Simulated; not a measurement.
Computed results, one entry a study.

```json
{"subject": "Stack of 1T-TaS2 under Zr2COS MXene, unshifted in a perpendicular field", "lattice_ang": [[3.3525, -0.0, 0.0], [-1.6762, 2.9033, -0.0], [0.0, 0.0, 29.5103]], "atoms": [["S", 0.6667, 0.3333, 0.305], ["Ta", 0.0, 1.0, 0.3573], ["S", 0.3333, 0.6667, 0.409], ["S", 0.3333, 0.6667, 0.5177], ["Zr", 0.6667, 0.3333, 0.5723], ["C", 1.0, 0.0, 0.6172], ["Zr", 0.3333, 0.6667, 0.6646], ["O", 0.6667, 0.3333, 0.695]], "method": "plane-wave DFT, PBE-D3(BJ), built-in PAW (and 2 further levels or steps)", "program": "unnamed code", "settings_of_one_run": "cutoff 420 eV, 18×18×1 k-mesh, smearing width 0.05 eV, 2 layers, stack of 1T-TaS2 under Zr2COS MXene, unshifted", "cost": "9 runs, 4.7 min in all on 4 threads of Intel Xeon 6975P-C (Granite Rapids), shared host (the runs of this entry)", "notes": "The program’s warnings: xc potential rough in thin density. There is no gap over 0.03 eV, with or without the field. The first relaxation ran with spin and lost its moment, and the later runs have none; other magnetic states were not tried. Spin-orbit coupling is left out, which matters for the bands of elements this heavy. The MXene’s terminations sit over the metal atoms of its far layer; the site over carbon or nitrogen, which some compounds prefer, was not run.", "results": {"gap_without_field": "none", "work_function_upper_face": "4.70 eV", "step_between_the_vacuum_levels": "-0.410 eV", "equivalent_conductor_thickness_atoms_held": "12.9 Å"}}
```

[Logs are printed without paths, hosts, clocks, repeated set-up lines and the standing remarks that a program may print on its own settings, such as how far it seeks lower states.]

[Hosts, paths, dates, database ids (printed as entryN), source tags and the programs' standing remarks are cut or masked in the printed files.]

[Maps of the electrostatic potential energy from the program leave out the sawtooth potential of an applied field or a dipole correction, so their vacuum need not be flat; planar profiles and work functions include it.]
